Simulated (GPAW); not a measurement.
**Ballistic transport through a Fe chain with an S atom on top of one atom, from relaxation to T(E)**

Aim: the conductance of a Fe chain with an S atom on top of one atom after relaxation, and whether geometry, basis or functional moves it most.

Main program and level: GPAW 26.7.0; GPAW LCAO, PAW setups; relaxation of the junction within the symmetry of its start, lead ends held, in the first sound run; inputs show where later runs differ.

### Step 1. Set-up

The cell holds 14 atoms: 13 Fe and 1 S. Its edges and angles: a = 9.000 Å, b = 9.000 Å, c = 29.380 Å, α = 90.0°, β = 90.0°, γ = 90.0°. Regions: left lead, 6 atoms (6 Fe); channel, 2 atoms (1 Fe and 1 S); right lead, 6 atoms (6 Fe). Vacuum lies along a and b. The structure is stacked along c, and the current runs across the ab planes.

Coordinates:

```cif
data_structure
_symmetry_space_group_name_H-M 'P 1'
_symmetry_Int_Tables_number 1
_cell_length_a 9.0000
_cell_length_b 9.0000
_cell_length_c 29.3800
_cell_angle_alpha 90.000
_cell_angle_beta 90.000
_cell_angle_gamma 90.000
_cell_volume 2379.78
loop_
_atom_site_label
_atom_site_type_symbol
_atom_site_fract_x
_atom_site_fract_y
_atom_site_fract_z
_atom_site_occupancy
Fe1 Fe 0.50000 0.50000 0.03846 1
Fe2 Fe 0.50000 0.50000 0.11538 1
Fe3 Fe 0.50000 0.50000 0.19231 1
Fe4 Fe 0.50000 0.50000 0.26923 1
Fe5 Fe 0.50000 0.50000 0.34615 1
Fe6 Fe 0.50000 0.50000 0.42308 1
Fe7 Fe 0.50000 0.50000 0.50000 1
S8 S 0.71806 0.50000 0.50000 1
Fe9 Fe 0.50000 0.50000 0.57692 1
Fe10 Fe 0.50000 0.50000 0.65385 1
Fe11 Fe 0.50000 0.50000 0.73077 1
Fe12 Fe 0.50000 0.50000 0.80769 1
Fe13 Fe 0.50000 0.50000 0.88462 1
Fe14 Fe 0.50000 0.50000 0.96154 1
```

### Step 2. Relaxation

Transmission follows bond lengths closely, so the atoms between the held lead ends are relaxed first, within whatever symmetry the start has.

The input, run.py:

```python
import json
from ase import Atoms
from ase.constraints import FixAtoms
from ase.optimize import BFGS
from gpaw import GPAW, FermiDirac

device = Atoms(
    ['Fe', 'Fe', 'Fe', 'Fe', 'Fe', 'Fe', 'Fe', 'S', 'Fe', 'Fe', 'Fe', 'Fe', 'Fe', 'Fe'],
    positions=[
        [4.50000, 4.50000, 1.13000],
        [4.50000, 4.50000, 3.39000],
        [4.50000, 4.50000, 5.65000],
        [4.50000, 4.50000, 7.91000],
        [4.50000, 4.50000, 10.17000],
        [4.50000, 4.50000, 12.43000],
        [4.50000, 4.50000, 14.69000],
        [6.46250, 4.50000, 14.69000],
        [4.50000, 4.50000, 16.95000],
        [4.50000, 4.50000, 19.21000],
        [4.50000, 4.50000, 21.47000],
        [4.50000, 4.50000, 23.73000],
        [4.50000, 4.50000, 25.99000],
        [4.50000, 4.50000, 28.25000]],
    cell=[[9.0, 0.0, 0.0], [0.0, 9.0, 0.0], [0.0, 0.0, 29.38]],
    pbc=True,
    magmoms=[3.0, 3.0, 3.0, 3.0, 3.0, 3.0, 3.0, 0.0, 3.0, 3.0, 3.0, 3.0, 3.0, 3.0])

device.set_constraint(FixAtoms([0, 1, 2, 3, 4, 9, 10, 11, 12, 13]))
device.calc = GPAW(mode='lcao', basis='dzp', xc='PBE', h=0.18,
                   kpts={'size': (1, 1, 3), 'gamma': True},
                   symmetry={'tolerance': 1e-3, 'extra_ids': [1, 1, 1, 1, 1, 0, 0, 0, 0, 1, 1, 1, 1, 1]},
                   occupations=FermiDirac(0.1), maxiter=250,
                   mixer=dict(beta=0.05, nmaxold=8, weight=100.0),
                   convergence=dict(density=0.0001), txt='relax.txt')
path = []
opt = BFGS(device, maxstep=0.15)
opt.attach(lambda: path.append((device.get_potential_energy(), device.positions.tolist(), device.get_forces().tolist())))
relaxed = bool(opt.run(fmax=0.05, steps=50))
json.dump(dict(relaxed=relaxed, path=path, positions=device.positions.tolist(), moments=device.get_magnetic_moments().tolist(),
               forces=device.get_forces(apply_constraint=False).tolist()), open('result.json', 'w'))
```

The run is started by

```sh
$ OMP_NUM_THREADS=1 OPENBLAS_NUM_THREADS=1 python run.py
```

Log:

```text
Step          Energy          fmax
BFGS:    0      -67.860698        2.278197
BFGS:    1      -67.939613        1.055570
BFGS:    2      -67.975532        0.587969
BFGS:    3      -68.016381        1.133964
BFGS:    4      -68.186045        2.191437
BFGS:    5      -68.390385        2.607329
BFGS:    6      -68.614672        2.538023
BFGS:    7      -68.769406        2.114233
BFGS:    8      -68.814811        1.574602
BFGS:    9      -68.854150        1.551287
BFGS:   10      -68.939077        1.179999
BFGS:   11      -68.984913        1.147092
BFGS:   12      -68.996329        1.221153
BFGS:   13      -69.010746        1.168650
BFGS:   14      -69.035957        1.050586
BFGS:   15      -69.090942        0.627824
BFGS:   16      -69.130525        0.392254
BFGS:   17      -69.158160        0.053627
BFGS:   18      -69.158590        0.027446
```

The job ended after 43 min (1 thread of Arm Neoverse V1, shared host; peak memory 1.6 GiB).

The steps of the relaxation:

```
step  energy less that of the first step (eV)  largest force (eV/Å)
   1                                   0.0000                2.2782
   2                                  -0.0800                1.0556
   3                                  -0.1166                0.5880
   4                                  -0.1579                1.1340
   5                                  -0.3218                2.1914
   6                                  -0.5133                2.6073
   7                                  -0.7313                2.5380
   8                                  -0.8673                2.1142
   9                                  -0.9046                1.5746
  10                                  -0.9473                1.5513
  11                                  -1.0699                1.1800
  12                                  -1.0992                1.1471
  13                                  -1.1152                1.2212
  14                                  -1.1344                1.1686
  15                                  -1.1631                1.0506
  16                                  -1.2197                0.6278
  17                                  -1.2562                0.3923
  18                                  -1.2768                0.0536
  19                                  -1.2766                0.0274
```

The atoms that moved most (Å):

```
atom      dx     dy      dz  length
 Fe7  -0.629  0.000   0.000   0.629
 Fe9   0.510  0.000  -0.232   0.560
 Fe6   0.510  0.000   0.232   0.560
  S8  -0.373  0.000   0.000   0.373
```

Final coordinates:

```cif
data_structure
_symmetry_space_group_name_H-M 'P 1'
_symmetry_Int_Tables_number 1
_cell_length_a 9.0000
_cell_length_b 9.0000
_cell_length_c 29.3800
_cell_angle_alpha 90.000
_cell_angle_beta 90.000
_cell_angle_gamma 90.000
_cell_volume 2379.78
loop_
_atom_site_label
_atom_site_type_symbol
_atom_site_fract_x
_atom_site_fract_y
_atom_site_fract_z
_atom_site_occupancy
Fe1 Fe 0.50000 0.50000 0.03846 1
Fe2 Fe 0.50000 0.50000 0.11538 1
Fe3 Fe 0.50000 0.50000 0.19231 1
Fe4 Fe 0.50000 0.50000 0.26923 1
Fe5 Fe 0.50000 0.50000 0.34615 1
Fe6 Fe 0.55665 0.50000 0.43098 1
Fe7 Fe 0.43016 0.50000 0.50000 1
S8 S 0.67662 0.50000 0.50000 1
Fe9 Fe 0.55665 0.50000 0.56902 1
Fe10 Fe 0.50000 0.50000 0.65385 1
Fe11 Fe 0.50000 0.50000 0.73077 1
Fe12 Fe 0.50000 0.50000 0.80769 1
Fe13 Fe 0.50000 0.50000 0.88462 1
Fe14 Fe 0.50000 0.50000 0.96154 1
```

This step gave:

| Item | Value |
| --- | --- |
| sum of the site moments | 40.00 μB |

Site moment by atom:

```
atom  site moment (μB)
 Fe1              3.11
 Fe2              3.10
 Fe3              3.11
 Fe4              3.11
 Fe5              3.14
 Fe6              2.95
 Fe7              2.88
  S8              0.09
 Fe9              2.95
Fe10              3.14
Fe11              3.11
Fe12              3.11
Fe13              3.10
Fe14              3.11
```

The relaxation lowered the energy of the cell by 1.28 eV (energies extrapolated to zero smearing; the optimiser's log prints free energies). The largest force left on a free atom is 0.027 eV/Å.

### Step 3. GPAW, dzp

Localised orbitals split the wire into layers that couple to their neighbours alone, which is what the Green's function method needs; double zeta with polarisation is the usual level for numbers.

This step: GPAW LCAO, PAW setups; Landauer transmission from Green's functions with principal layers (ASE), zero bias (GPAW 26.7.0).

The input, run.py:

```python
import json
import numpy as np
from ase import Atoms
from ase.transport.calculators import TransportCalculator
from gpaw import GPAW, FermiDirac
from gpaw.lcao.tools import get_lcao_hamiltonian
from scipy.linalg import eigh

# The junction with lead layers at both ends, along the third cell vector
device = Atoms(
    ['Fe', 'Fe', 'Fe', 'Fe', 'Fe', 'Fe', 'Fe', 'S', 'Fe', 'Fe', 'Fe', 'Fe', 'Fe', 'Fe'],
    positions=[
        [4.50000, 4.50000, 1.13000],
        [4.50000, 4.50000, 3.39000],
        [4.50000, 4.50000, 5.65000],
        [4.50000, 4.50000, 7.91000],
        [4.50000, 4.50000, 10.17000],
        [5.00984, 4.50000, 12.66218],
        [3.87146, 4.50000, 14.69000],
        [6.08954, 4.50000, 14.69000],
        [5.00984, 4.50000, 16.71782],
        [4.50000, 4.50000, 19.21000],
        [4.50000, 4.50000, 21.47000],
        [4.50000, 4.50000, 23.73000],
        [4.50000, 4.50000, 25.99000],
        [4.50000, 4.50000, 28.25000]],
    cell=[[9.0, 0.0, 0.0], [0.0, 9.0, 0.0], [0.0, 0.0, 29.38]],
    pbc=True,
    magmoms=[3.0, 3.0, 3.0, 3.0, 3.0, 3.0, 3.0, 0.0, 3.0, 3.0, 3.0, 3.0, 3.0, 3.0])

# One principal layer of the lead: the first 3 atoms of the device
lead = Atoms(
    ['Fe', 'Fe', 'Fe'],
    positions=[
        [4.50000, 4.50000, 1.13000],
        [4.50000, 4.50000, 3.39000],
        [4.50000, 4.50000, 5.65000]],
    cell=[[9.0, 0.0, 0.0], [0.0, 9.0, 0.0], [0.0, 0.0, 6.78]],
    pbc=True,
    magmoms=[3.0, 3.0, 3.0])

settings = dict(mode='lcao', basis='dzp', xc='PBE', h=0.18,
                occupations=FermiDirac(0.1), maxiter=250,
                mixer=dict(beta=0.05, nmaxold=8, weight=100.0),
                convergence=dict(density=0.0001))
energies = np.arange(-2, 2 + 1e-9, 0.025)
eta = 0.0001
n1, n2 = 1, 1
# k and -k transmit alike, so half of the mesh across the current serves
mesh = [(i, j) for i in range(n1) for j in range(n2) if (i, j) <= (-i % n1, -j % n2)]
weights = np.array([1 if (i, j) == (-i % n1, -j % n2) else 2 for i, j in mesh]) / (n1 * n2)

# [... helper functions left out ...]
fermi_lead = ground_state(lead, (1, 1, 17), 'lead.txt')
fermi_device = ground_state(device, (1, 1, 3), 'device.txt')
# [... loop over the mesh left out, but for ...]
        # Shift the lead onto the potential of the device's first layer
        shift = ((H[:, 0, 0] - H0[:, 0, 0]) / S0[0, 0]).real.mean()
# [...]
kT = 8.617333e-5 * 300
bias = [0.1, 0.2, 0.5, 1.0, 1.5, 2.0]
# [... integrals and printing left out ...]
```

Log:

```text
basis functions: device 208, principal layer 45
Fermi level: lead -1.7343 eV, device -1.7472 eV; lead shifted by 0.0037 eV
largest coupling past the next layer 5.77e-05 eV, largest misfit of the first layer 0.124 eV
  E-E_F (eV)   T up        T down      [channel counts left out]
    -2.000    8.9866e-01  6.6165e-01
    -1.975    7.9531e-01  5.7498e-01
    -1.950    7.1234e-01  4.9864e-01
    -1.925    6.4956e-01  4.3331e-01
    -1.900    6.0558e-01  3.7833e-01
    -1.875    5.7809e-01  3.3245e-01
    -1.850    5.6522e-01  2.9431e-01
    -1.825    5.6514e-01  2.6265e-01
    -1.800    5.7645e-01  2.3636e-01
    -1.775    5.9809e-01  2.1454e-01
    -1.750    6.2952e-01  1.9643e-01
    -1.725    6.7058e-01  1.8143e-01
    -1.700    7.2201e-01  1.6908e-01
    -1.675    7.8666e-01  1.5900e-01
    -1.650    8.7366e-01  1.5089e-01
    -1.625    1.0122e+00  1.4455e-01
[...]
1.825    2.0273e-03  1.5105e+00
     1.850    2.0289e-03  1.4340e+00
     1.875    2.0277e-03  1.2926e+00
     1.900    2.0239e-03  1.0732e+00
     1.925    2.0175e-03  6.9917e-01
     1.950    2.0086e-03  4.5666e-01
     1.975    1.9972e-03  3.0109e-01
     2.000    1.9834e-03  2.0588e-01
conductance at 300 K: 0.46881 G0 a cell; thermopower -2.749 uV/K
current from the zero-bias T(E) at 0.1 V: 3.5916 uA
current from the zero-bias T(E) at 0.2 V: 7.1376 uA
current from the zero-bias T(E) at 0.5 V: 21.922 uA
current from the zero-bias T(E) at 1.0 V: 61.362 uA
current from the zero-bias T(E) at 1.5 V: 94.601 uA
current from the zero-bias T(E) at 2.0 V: 118.08 uA
```

The job ended after 7.7 min (1 thread; peak memory 1.7 GiB).

Numbers from this step:

```
conductance                                    : 0.4688 G₀
largest coupling past the next principal layer : 5.77e-5 eV
largest misfit of the first principal layer    : 0.1244 eV
shift that aligns the lead                     : 0.003692 eV
basis functions of the junction                : 208
basis functions of a principal layer           : 45
transmission at the Fermi level, spin up       : 0.04144
transmission at the Fermi level, spin down     : 0.8319
```

Each spin. The transmission, zone mean by energy, zero at the Fermi level:

```
energy (eV)  T, spin up  T, spin down
     -2.000       0.899         0.662
     -1.800       0.576         0.236
     -1.600        1.29         0.140
     -1.550        2.01         0.135
     -1.400        2.10         0.161
     -1.200        1.03         0.680
     -1.000       0.494         0.933
     -0.800      0.0958         0.657
     -0.600      0.0413          2.02
     -0.400      0.0317          1.48
     -0.200      0.0324          1.14
      0.000      0.0414         0.832
      0.200      0.0786          1.42
      0.400       0.768          2.20
      0.425       0.994          2.12
      0.550      0.0558          2.45
      0.600      0.0213          1.90
      0.800      4.8e-4          1.45
      1.000      2.1e-4          1.50
      1.200      9.4e-4          1.97
      1.225     0.00103          2.03
      1.400     0.00153          1.01
      1.600     0.00188         0.580
      1.800     0.00202          1.50
      2.000     0.00198         0.206
```

Not self-consistent under bias; the bias window is split evenly. Current through one cell, from the zero-bias transmission against bias:

```
bias (V)  current through one cell, from the zero-bias transmission (μA)
   0.100                                                            3.59
   0.200                                                            7.14
   0.500                                                            21.9
   1.000                                                            61.4
   1.500                                                            94.6
   2.000                                                             118
```

Table of transmission of the three most open eigenchannels by energy, zero at the Fermi level:

```
energy (eV)  channel 1 up  channel 2 up  channel 3 up  channel 1 down  channel 2 down  channel 3 down
     -2.000         0.720         0.113        0.0382           0.662               0               0
     -1.800         0.282         0.268        0.0192           0.236               0               0
     -1.600         0.762         0.364         0.159           0.140               0               0
     -1.400         0.994         0.983         0.120           0.161               0               0
     -1.200         0.969        0.0553       0.00971           0.679          9.9e-4          6.4e-5
     -1.000         0.494       1.3e-11             0           0.908          0.0125         0.00679
     -0.800        0.0958             0             0           0.318           0.271          0.0343
     -0.600        0.0413             0             0           0.981           0.755           0.220
     -0.400        0.0317             0             0           0.983           0.376          0.0804
     -0.200        0.0324             0             0           0.560           0.467           0.105
      0.000        0.0414             0             0           0.344           0.256           0.220
      0.200        0.0786             0             0           0.752           0.346           0.243
      0.400         0.768             0             0           0.913           0.880           0.228
      0.600        0.0213             0             0           0.841           0.539           0.298
      0.800        4.8e-4             0             0           0.664           0.603           0.152
      1.000        2.1e-4             0             0           0.980           0.267           0.254
      1.200        9.4e-4             0             0           0.996           0.786           0.179
      1.400       0.00153             0             0           0.807           0.160          0.0290
      1.600       0.00188             0             0           0.575         0.00426          3.4e-4
      1.800       0.00202             0             0           0.936           0.567          4.0e-4
      2.000       0.00198             0             0           0.206         3.5e-10               0
```

Couplings past the next layer reach 5.8e-5 eV, small enough to drop; the matrix elements of the cell's first layer differ from the bulk lead's by up to 0.12 eV. That layer keeps its own values in the calculation, and only beyond it is the lead taken as perfect. The Fermi levels of lead and junction count from different zeros of potential, one for each periodic cell; with both set to zero, the small remaining shift is what aligns them. By hand: G = 0.4688 × 77.48 μS = 36.3 μS, a resistance of 27.5 kΩ; at 0.1 V a linear junction would pass 3.63 μA, and the integral over the bias window gives 3.59 μA.

(Continued in part 2 of 3.)

[Logs are printed without paths, hosts, clocks, repeated set-up lines and the standing remarks that a program may print on its own settings, such as how far it seeks lower states.]

[Hosts, paths, dates, database ids (printed as entryN), source tags and the programs' standing remarks are cut or masked in the printed files.]
